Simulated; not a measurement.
**Fe wire along [110], 3 atoms a period: bands by functional and under strain**

Aim: is the Fe wire along [110], 3 atoms a period a metal or a semiconductor?

Program: an electronic-structure code. Level of theory: DFT PBE, plane waves, PAW; relaxation of a wire's period, in the first sound run; inputs show where later runs differ. Results are calculated unless marked as measured.

Most raw output is cut from this account.

### Step 1. Starting point

The cell holds 3 atoms: 3 Fe. Cell: a = 9.630 Å, b = 6.800 Å, c = 4.002 Å, α = 90.0°, β = 90.0°, γ = 90.0°. Vacuum lies along a and b. The structure's axis is c.

### Step 2. The relaxed wire

Band widths follow the bond lengths, so the wire is relaxed first. The atoms and the third cell vector are free; the box across stays fixed as vacuum. Moments are seeded so that a magnetic state can form if it lies lower. A Fermi-Dirac smearing is set since the result may be a metal. The pressure printed is a third of the stress's trace over the whole box, vacuum included; only the stress along the axis is relaxed.

input.yaml

```yaml
crystal:
  lattice:
    - [9.63, 0.0, 0.0]
    - [0.0, 6.8, 0.0]
    - [0.0, 0.0, 4.0022243815]
  atoms:
    - { symbol: Fe, position: [0.5, 0.5, 0.0], spin: 2.4 }
    - { symbol: Fe, position: [0.353063344, 0.5, 0.5], spin: 2.4 }
    - { symbol: Fe, position: [0.646936656, 0.5, 0.5], spin: 2.4 }
magnetization:
  spin_polarized: true
kpoints:
  mp_grid: { grid: [1, 1, 20] }
scf:
  occupations: { method: fermi_dirac, width: 0.05 }
hamiltonian:
  xc: pbe
relax:
  cell: { fix: [a, b, alpha, beta, gamma] }
  max_steps: 60
```

Launch:

```
$ dft run input.yaml --threads 8 --pin off --max-ram 16384MiB --backend cpu --events-out ev --progress --plain --runs-dir out
```

The job ended after 6.3 s (8 threads of AMD EPYC 9B45 (Zen 5), shared host; peak memory 0.88 GiB; 37 s of CPU time).

The steps of the relaxation:

| step | energy less that of the first step (eV) | largest force component (eV/Å) | pressure (GPa) | volume (Å³) |
| --- | --- | --- | --- | --- |
| 1 | 0.0000 | 1.5885 | -2.05 | 262.08 |
| 2 | -0.4580 | 0.5201 | -0.78 | 260.72 |
| 3 | -0.4730 | 0.6299 | 0.24 | 257.26 |
| 4 | -0.5092 | 0.0035 | -0.18 | 254.07 |
| 5 | -0.5117 | 0.0057 | 0.02 | 249.30 |
| 6 | -0.5129 | 0.0052 | -0.07 | 251.25 |
| 7* | -0.5119 | 0.0049 | -0.06 | 251.25 |

Relaxation steps marked * repeat the geometry before them on a plane-wave basis chosen anew for their cell, so energy and pressure can jump there.

Forces are held to the 8 operations that the run works with; a distortion that breaks them can't arise in this run.

| cell as run | before | after | change |
| --- | --- | --- | --- |
| c (Å) | 4.002 | 3.837 | -4.1 % |

The atoms that moved most (Å, along periodic axes as changes of fractional coordinates times the final cell, across vacuum about the mean position):

| atom | dx | dy | dz | length |
| --- | --- | --- | --- | --- |
| Fe3 | -0.201 | 0.000 | 0.000 | 0.201 |
| Fe2 | 0.201 | 0.000 | 0.000 | 0.201 |

Final coordinates:

```
Fe
1.0
     9.63000    0.00000    0.00000
     0.00000    6.80000    0.00000
     0.00000    0.00000    3.83680
Fe
3
Direct
  0.50000 0.50000 0.00000
  0.37390 0.50000 0.50000
  0.62610 0.50000 0.50000
```

Numbers from this step:

* energy at zero smearing: -13434.2341 eV
* total moment: 9.107 μB
* absolute moment: 9.401 μB
* cell length along the wire: 3.837 Å

Site moment by atom:

| atom | site moment (μB) |
| --- | --- |
| Fe1 | 2.53 |
| Fe2 | 2.89 |
| Fe3 | 2.89 |

The cell's length comes to 3.837 Å with an absolute moment of 9.40 μB a cell.

### Step 3. Bands of the perfect wire

This step: DFT PBE, plane waves, PAW; channels and complex bands of a perfect wire.

At the relaxed period the Bloch states of the perfect wire are found at each energy: those that move forward count the open channels, and those that decay describe how a disturbance dies away inside the wire itself. An energy step of 0.035 eV is under the 0.039 eV that the program asks for its thermal average at 300 K.

input.yaml

```yaml
crystal:
  lattice:
    - [9.63, 0.0, 0.0]
    - [0.0, 6.8, 0.0]
    - [0.0, 0.0, 3.8367967628]
  atoms:
    - { symbol: Fe, position: [0.5, 0.5, 0.0], spin: 2.53 }
    - { symbol: Fe, position: [0.373904545, 0.5, 0.5], spin: 2.89 }
    - { symbol: Fe, position: [0.626095455, 0.5, 0.5], spin: 2.89 }
magnetization:
  spin_polarized: true
kpoints:
  mp_grid: { grid: [1, 1, 21] }
  band_path: { path: ["Γ", Z], npoints: 50 }
scf:
  occupations: { method: fermi_dirac, width: 0.05 }
hamiltonian:
  xc: pbe
output:
  transmission:
    e_range: [-2, 2]
    de: 0.035
    kmesh: [1, 1]
    reduced_basis: true
    leads: [[0, 0]]
  dos: { e_range: [-5, 4] }
  write_potential: true
  write_density: true
  volumetric_format: npy
  elf: true
```

Elapsed: 23 s, on 8 threads; peak memory 1.4 GiB.

This step gave:

```
energy at zero smearing                                   : -13434.2333 eV
total moment                                              : 9.102 μB
absolute moment                                           : 9.396 μB
channels at the energy nearest the Fermi level, spin up   : 1
channels at the energy nearest the Fermi level, spin down : 3
conductance of the lead as this run defines it            : 2.011 G₀
band gap                                                  : 0 eV
```

Open channels of the lead against energy, zero at the Fermi level:

| energy (eV) | spin up | spin down |
| --- | --- | --- |
| -2.000 | 1 | 0 |
| -1.895 | 1 | 0 |
| -1.790 | 3 | 1 |
| -1.685 | 3 | 1 |
| -1.615 | 3 | 1 |
| -1.510 | 2 | 3 |
| -1.405 | 2 | 3 |
| -1.300 | 4 | 3 |
| -1.195 | 4 | 2 |
| -1.090 | 4 | 2 |
| -0.985 | 2 | 4 |
| -0.915 | 1 | 3 |
| -0.810 | 1 | 3 |
| -0.705 | 1 | 3 |
| -0.600 | 1 | 4 |
| -0.495 | 1 | 4 |
| -0.390 | 1 | 3 |
| -0.285 | 1 | 3 |
| -0.215 | 1 | 3 |
| -0.110 | 1 | 3 |
| -0.005 | 1 | 3 |
| 0.100 | 2 | 3 |
| 0.205 | 2 | 3 |
| 0.310 | 2 | 3 |
| 0.415 | 2 | 3 |
| 0.485 | 2 | 3 |
| 0.590 | 2 | 1 |
| 0.695 | 2 | 2 |
| 0.800 | 2 | 4 |
| 0.905 | 2 | 5 |
| 1.010 | 2 | 5 |
| 1.115 | 2 | 5 |
| 1.185 | 3 | 4 |
| 1.290 | 3 | 4 |
| 1.395 | 3 | 7 |
| 1.500 | 3 | 4 |
| 1.605 | 3 | 4 |
| 1.710 | 3 | 4 |
| 1.815 | 3 | 3 |
| 1.885 | 4 | 3 |

Spin up; the slowest values at each energy, most degenerate partners merged, listed up to 1.5 1/Å. The Im kz of the slowest decaying states by energy, zero at the Fermi level:

| energy (eV) | decay 1 (Å⁻¹) | decay 2 (Å⁻¹) | decay 3 (Å⁻¹) | decay 4 (Å⁻¹) |
| --- | --- | --- | --- | --- |
| -2.000 | 0.0881 | 0.155 | 0.227 | 0.289 |
| -1.790 | 0.114 | 0.256 | 0.470 | 0.609 |
| -1.615 | 0.178 | 0.229 | 0.327 | 0.701 |
| -1.405 | 0.0147 | 0.166 | 0.275 | 0.777 |
| -1.195 | 0.289 | 0.398 | 0.758 | 0.838 |
| -0.985 | 0.0965 | 0.272 | 0.581 | 0.626 |
| -0.810 | 0.174 | 0.233 | 0.297 | 0.466 |
| -0.600 | 0.192 | 0.215 | 0.353 | 0.391 |
| -0.390 | 0.155 | 0.255 | 0.480 | 0.544 |
| -0.215 | 0.121 | 0.280 | 0.537 | 0.616 |
| -0.005 | 0.0692 | 0.291 | 0.589 | 0.691 |
| 0.205 | 0.287 | 0.632 | 0.704 | 0.764 |
| 0.415 | 0.271 | 0.667 | 0.713 | 0.834 |
| 0.590 | 0.248 | 0.692 | 0.721 | 0.894 |
| 0.800 | 0.207 | 0.719 | 0.735 | 0.901 |
| 1.010 | 0.140 | 0.741 | 0.752 | 0.780 |
| 1.185 | 0.588 | 0.758 | 0.837 | 0.952 |
| 1.395 | 0.451 | 0.776 | 0.869 | 0.913 |
| 1.605 | 0.321 | 0.791 | 0.874 | 0.888 |
| 1.815 | 0.137 | 0.804 | 0.834 | 0.899 |

Spin down; the slowest values at each energy, most degenerate partners merged, listed up to 1.5 1/Å. Im kz of the slowest decaying states against energy, zero at the Fermi level:

| energy (eV) | decay 1 (Å⁻¹) | decay 2 (Å⁻¹) | decay 3 (Å⁻¹) | decay 4 (Å⁻¹) |
| --- | --- | --- | --- | --- |
| -2.000 | 0.0621 | 0.476 | 0.507 | 0.779 |
| -1.790 | 0.341 | 0.409 | 0.661 | 0.765 |
| -1.615 | 0.136 | 0.254 | 0.539 | 0.710 |
| -1.405 | 0.325 | 0.424 | 0.636 | 0.768 |
| -1.195 | 0.0704 | 0.480 | 0.550 | 0.742 |
| -0.985 | 0.443 | 0.499 | 0.676 | 0.726 |
| -0.810 | 0.0987 | 0.326 | 0.503 | 0.611 |
| -0.600 | 0.144 | 0.496 | 0.521 | 0.694 |
| -0.390 | 0.0711 | 0.0883 | 0.413 | 0.479 |
| -0.215 | 0.111 | 0.323 | 0.335 | 0.458 |
| -0.005 | 0.111 | 0.321 | 0.423 | 0.462 |
| 0.205 | 0.0892 | 0.325 | 0.374 | 0.505 |
| 0.415 | 0.0384 | 0.301 | 0.318 | 0.517 |
| 0.590 | 0.0168 | 0.0488 | 0.200 | 0.301 |
| 0.800 | 0.0367 | 0.262 | 0.486 | 0.595 |
| 1.010 | 0.188 | 0.285 | 0.411 | 0.436 |
| 1.185 | 0.108 | 0.186 | 0.358 | 0.370 |
| 1.395 | 0.390 | 0.538 | 0.643 | 0.691 |
| 1.605 | 0.146 | 0.317 | 0.565 | 0.660 |
| 1.815 | 0.192 | 0.216 | 0.261 | 0.609 |

The electronic bands at the labelled points (eV, zero at the Fermi level):

| point | up 27 | up 28 | up 29 | up 30 | down 18 | down 19 | down 20 | down 21 |
| --- | --- | --- | --- | --- | --- | --- | --- | --- |
| Γ | -0.77 | -0.72 | -0.64 | 1.16 | -0.50 | -0.43 | -0.24 | 0.37 |
| halfway | -1.10 | -0.75 | -0.14 | 2.18 | -0.31 | -0.31 | 0.10 | 0.56 |
| Z | -0.98 | -0.68 | 0.10 | 2.00 | -0.53 | -0.26 | 0.39 | 0.70 |

Spin density in the ca plane at fractional y = 0.500, with atoms of Fe within 0.2 Å of it.

Ten even steps from '0' (0.0 e/Å³) to '9' (5.9 e/Å³), each cell a mean:
```
00000000000000
00000000000000
00000000000000
00000000000000
00000000000000
00000000000000
00000000000000
00000023100000
00000269510000
00000146310000
21000001000001
84100000000015
53000000000013
10000023100000
00000269510000
00000146310000
00000001000000
00000000000000
00000000000000
00000000000000
00000000000000
00000000000000
00000000000000
00000000000000
```
Columns run along c (3.8 Å), rows up along a (9.6 Å). Atoms in or near the plane, at fractional coordinates: Fe at (0.00, 0.50), Fe at (0.50, 0.37), Fe at (0.50, 0.63).

ELF in the ca plane at fractional y = 0.500, with atoms of Fe within 0.2 Å of it. It is the smooth field of the valence electrons, not physical close to the nuclei.

Ten even steps from '_' (0.00) to '@' (0.84), each cell a mean:
```
____________________________
____________________________
______....::::::::::....____
......::::----------::::....
..::::::------------::::::..
::::::::::::::::::::::::::::
==----::..::::::::....::--==
====--....==++**++--..::--==
------::::**%%@@%%==::::----
::::::::::++##%%##==::::::::
**++--::::--------::::::==++
@@%%==::--==--::--==::::++%%
%%##==::----::::::--::::++##
----::::::--++**==--::::----
::::--::::++%%@@%%==::::--::
====--..::++##%%##==::::====
====--....::====--::..::--==
----::::..::::::::..::::----
::::::::::::::--::::::::::::
....::::::----------::::....
____....::::------::::....__
________............________
____________________________
____________________________
```
Columns run along c (3.8 Å), rows up along a (9.6 Å). Atoms in or near the plane, at fractional coordinates: Fe at (0.00, 0.50), Fe at (0.50, 0.37), Fe at (0.50, 0.63).

Electrostatic potential energy in the ca plane at fractional y = 0.500, with atoms of Fe within 0.2 Å of it. With pseudopotentials it is smooth inside the atoms' cores, unlike the true potential.

Ten even steps from '0' (-55 eV) to '9' (3 eV), each cell a mean:
```
99999999999999
99999999999999
99999999999999
99999999999999
99999999999999
99999999999999
99998776789999
99987421257999
99985100026899
77886200037887
12578644578742
00268888888510
00378877788620
45787421257864
88885100026888
99986200037899
99998643468999
99999888899999
99999999999999
99999999999999
99999999999999
99999999999999
99999999999999
99999999999999
```
Columns run along c (3.8 Å; values clipped at the 3rd and 97th percentile), rows up along a (9.6 Å). Atoms in or near the plane, at fractional coordinates: Fe at (0.00, 0.50), Fe at (0.50, 0.37), Fe at (0.50, 0.63).

By hand: the program gives 2.3792 × 10^14 S/m² over the cell's cross-section of 65.48 Å² = 6.548 × 10^-19 m², so one cell conducts 1.558 × 10^-4 S. Divided by G0 = 2e²/h = 7.748 × 10^-5 S this is 2.01 G0, a resistance of 6.42 kΩ.

At the computed energy nearest the Fermi level there are 1 spin-up and 3 spin-down channels, and the thermal average gives 2.01 G₀.

### Step 4. Another level of theory, level LDA, cutoff 420 eV

This step: DFT LDA, plane waves, PAW; bands of a perfect wire at the PBE geometry.

The atoms stay at the PBE geometry and the functional changes. At fixed atoms LDA and the gradient-corrected functionals usually give like bands; this run checks that. Against the first PBE run of this kind, the mesh along the wire has 16 points against 21.

input.yaml, the sections that differ from step 3:

```yaml
kpoints:
  mp_grid: { grid: [1, 1, 16] }
  band_path: { path: ["Γ", Z], npoints: 50 }
hamiltonian:
  xc: lda
# crystal, magnetization, scf: as in step 3
# output: removed
```

The job ended after 1.7 s (8 threads; peak memory 0.85 GiB).

Numbers from this step:

```
energy at zero smearing : -13250.7835 eV
total moment            : 9.031 μB
absolute moment         : 9.207 μB
```

Electronic bands along the path, in eV, zero at the Fermi level:

| point | up 26 | up 27 | up 28 | up 29 | down 18 | down 19 | down 20 | down 21 |
| --- | --- | --- | --- | --- | --- | --- | --- | --- |
| Γ | -1.11 | -0.61 | -0.59 | -0.48 | -0.41 | -0.38 | -0.37 | 0.40 |
| halfway | -0.99 | -0.94 | -0.62 | -0.03 | -0.23 | -0.19 | -0.03 | 0.62 |
| Z | -1.23 | -0.81 | -0.50 | 0.22 | -0.46 | -0.12 | 0.36 | 0.61 |

Site moment by atom:

| atom | site moment (μB) |
| --- | --- |
| Fe1 | 2.48 |
| Fe2 | 2.84 |
| Fe3 | 2.84 |

Bands cross the Fermi level, as under PBE at the relaxed period, with an absolute moment of 9.21 μB a cell.

### Step 5. Levels at the same atoms, level PBEsol, cutoff 420 eV

This step: DFT PBEsol, plane waves, PAW; bands of a perfect wire at the PBE geometry.

Changes to input.yaml since step 4:

```diff
@@ -17,2 +17,2 @@
 hamiltonian:
-  xc: lda
+  xc: pbesol
```

Run time: 1.7 s. Hardware: 8 threads; peak memory 0.89 GiB; 11 s of CPU time.

Bands cross the Fermi level, as under PBE at the relaxed period, with an absolute moment of 9.40 μB a cell.

### Step 6. Another level of theory, level r2SCAN, cutoff 500 eV

This step: DFT r2SCAN, plane waves, PAW; bands of a perfect wire at the PBE geometry.

The atoms stay at the PBE geometry and the functional changes. r2SCAN also reads the kinetic-energy density; it often gives larger moments and wider gaps than PBE, at a higher cost. Against the first PBE run of this kind, the cutoff is 500 eV against 420 and the mesh along the wire has 16 points against 21.

Changes to input.yaml since step 5:

```diff
@@ -17,2 +17,2 @@
 hamiltonian:
-  xc: pbesol
+  xc: r2scan
```

Elapsed: 5.2 s, on 8 threads; peak memory 1.3 GiB; 36 s of CPU time.

Electronic bands along the path, in eV, zero at the Fermi level:

| point | up 27 | up 28 | up 29 | up 30 | down 19 | down 20 | down 21 | down 22 |
| --- | --- | --- | --- | --- | --- | --- | --- | --- |
| Γ | -1.72 | -1.53 | -1.11 | 1.01 | -0.43 | 0.25 | 0.43 | 0.45 |
| halfway | -2.00 | -1.57 | -0.50 | 2.00 | -0.45 | 0.44 | 0.63 | 1.39 |
| Z | -1.68 | -1.52 | -0.50 | 1.76 | -0.57 | 0.61 | 0.92 | 1.49 |

Bands cross the Fermi level, as under PBE at the relaxed period, with an absolute moment of 10.32 μB a cell.

### Step 7. Levels at the same atoms, level PBE, no spin, cutoff 420 eV

This step: DFT PBE, plane waves, PAW; bands of a perfect wire at the PBE geometry.

The same atoms without spin show what the magnetic order does to the bands. Against the first PBE run of this kind, the mesh along the wire has 16 points against 21.

input.yaml, the sections that differ from step 6:

```yaml
crystal:
  lattice:
    - [9.63, 0.0, 0.0]
    - [0.0, 6.8, 0.0]
    - [0.0, 0.0, 3.8367967628]
  atoms:
    - { symbol: Fe, position: [0.5, 0.5, 0.0] }
    - { symbol: Fe, position: [0.373904545, 0.5, 0.5] }
    - { symbol: Fe, position: [0.626095455, 0.5, 0.5] }
hamiltonian:
  xc: pbe
# kpoints, scf: as in step 6
# magnetization: removed
```

It took 0.74 s on 8 threads; peak memory 0.72 GiB; 4.5 s of CPU time.

Bands cross the Fermi level, as under PBE at the relaxed period.

### Step 8. At a strained period, period over the relaxed period 0.94, k-mesh 1×1×17

This step: DFT PBE, plane waves, PAW; relaxation at a fixed period.

The period is set to 0.94 times the relaxed one and the atoms relax within it: strain changes bond lengths and angles, which shifts the bands against each other. Against the first PBE run of this kind, the mesh along the wire has 17 points against 21.

The cell differs from the one that the last finished run ended in (c 3.837 → 3.607 Å).

input.yaml

```yaml
crystal:
  lattice:
    - [9.63, 0.0, 0.0]
    - [0.0, 6.8, 0.0]
    - [0.0, 0.0, 3.606588957]
  atoms:
    - { symbol: Fe, position: [0.5, 0.5, 0.0], spin: 2.53 }
    - { symbol: Fe, position: [0.373904545, 0.5, 0.5], spin: 2.89 }
    - { symbol: Fe, position: [0.626095455, 0.5, 0.5], spin: 2.89 }
magnetization:
  spin_polarized: true
kpoints:
  mp_grid: { grid: [1, 1, 17] }
  band_path: { path: ["Γ", Z], npoints: 50 }
scf:
  occupations: { method: fermi_dirac, width: 0.05 }
hamiltonian:
  xc: pbe
relax:
  max_steps: 40
  f_tol: 0.02
output:
  stress: true
```

Wall time 3.1 s (8 threads); peak memory 0.88 GiB; 20 s of CPU time.

Relaxation path:

| step | energy less that of the first step (eV) | largest force component (eV/Å) |
| --- | --- | --- |
| 1 | 0.0000 | 0.9769 |
| 2 | -0.0507 | 0.5910 |
| 3 | -0.0828 | 0.0332 |
| 4 | -0.0829 | 0.0030 |

The run keeps the 8 symmetry operations that it works with, so distortions that break them were not tested.

The atoms that moved most (Å):

| atom | dx | dy | dz | length |
| --- | --- | --- | --- | --- |
| Fe2 | -0.090 | 0.000 | 0.000 | 0.090 |
| Fe3 | 0.090 | 0.000 | 0.000 | 0.090 |

Final coordinates:

```
Fe
1.0
     9.63000    0.00000    0.00000
     0.00000    6.80000    0.00000
     0.00000    0.00000    3.60659
Fe
3
Direct
  0.50000 0.50000 0.00000
  0.36460 0.50000 0.50000
  0.63540 0.50000 0.50000
```

Numbers from this step:

```
energy at zero smearing : -13434.1448 eV
total moment            : 9.093 μB
absolute moment         : 9.373 μB
```

[end of part 1 of 2]

[Logs are printed without paths, hosts, clocks, repeated set-up lines and the standing remarks that a program may print on its own settings, such as how far it seeks lower states.]

[Hosts, paths, dates, database ids (printed as entryN), source tags and the programs' standing remarks are cut or masked in the printed files.]
